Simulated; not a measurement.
```
! title: 4-layer 1T-PtS2 (AA) in a perpendicular field
! method: plane-wave DFT, PBE-D3(BJ), built-in PAW (set soft_1); PAW set soft_1 (and 1 further level or step)
! program: unnamed code
! settings of one run: cutoff 420 eV, 18×18×1 k-mesh, Fermi-Dirac occupations, smearing width 0.02585 eV, 4 layers, stack 4-layer 1T-PtS2 (AA), PAW set soft 1
! cost: 6 runs, 7.1 min in all on 4 threads of Arm Neoverse V2, shared host (the runs of this entry)
! notes: The program’s warnings: xc potential rough in thin density. Semilocal functionals give gaps that are too small, and excitons are not included. Spin-orbit coupling is left out, which matters for the bands of elements this heavy.
! gap without field: 0.405 eV
! ionisation energy, upper face: 5.29 eV
! electron affinity, upper face: 4.89 eV
! equivalent conductor thickness, atoms held: 17.7 Å
CELL_PARAMETERS angstrom
3.57187 0.00000 0.00000
-1.78594 3.09333 0.00000
0.00000 0.00000 34.56577
ATOMIC_POSITIONS crystal
S 0.66667 0.33333 0.26037
Pt 0.00000 0.00000 0.29611
S 0.33333 0.66667 0.33091
S 0.66667 0.33333 0.39709
Pt 0.00000 0.00000 0.43219
S 0.33333 0.66667 0.46726
S 0.66667 0.33333 0.53274
Pt 0.00000 0.00000 0.56781
S 0.33333 0.66667 0.60291
S 0.66667 0.33333 0.66909
Pt 0.00000 0.00000 0.70389
S 0.33333 0.66667 0.73963
```

[Logs are printed without paths, hosts, clocks, repeated set-up lines and the standing remarks that a program may print on its own settings, such as how far it seeks lower states.]

[Hosts, paths, dates, database ids (printed as entryN), source tags and the programs' standing remarks are cut or masked in the printed files.]

[Maps of the electrostatic potential energy from the program leave out the sawtooth potential of an applied field or a dipole correction, so their vacuum need not be flat; planar profiles and work functions include it.]
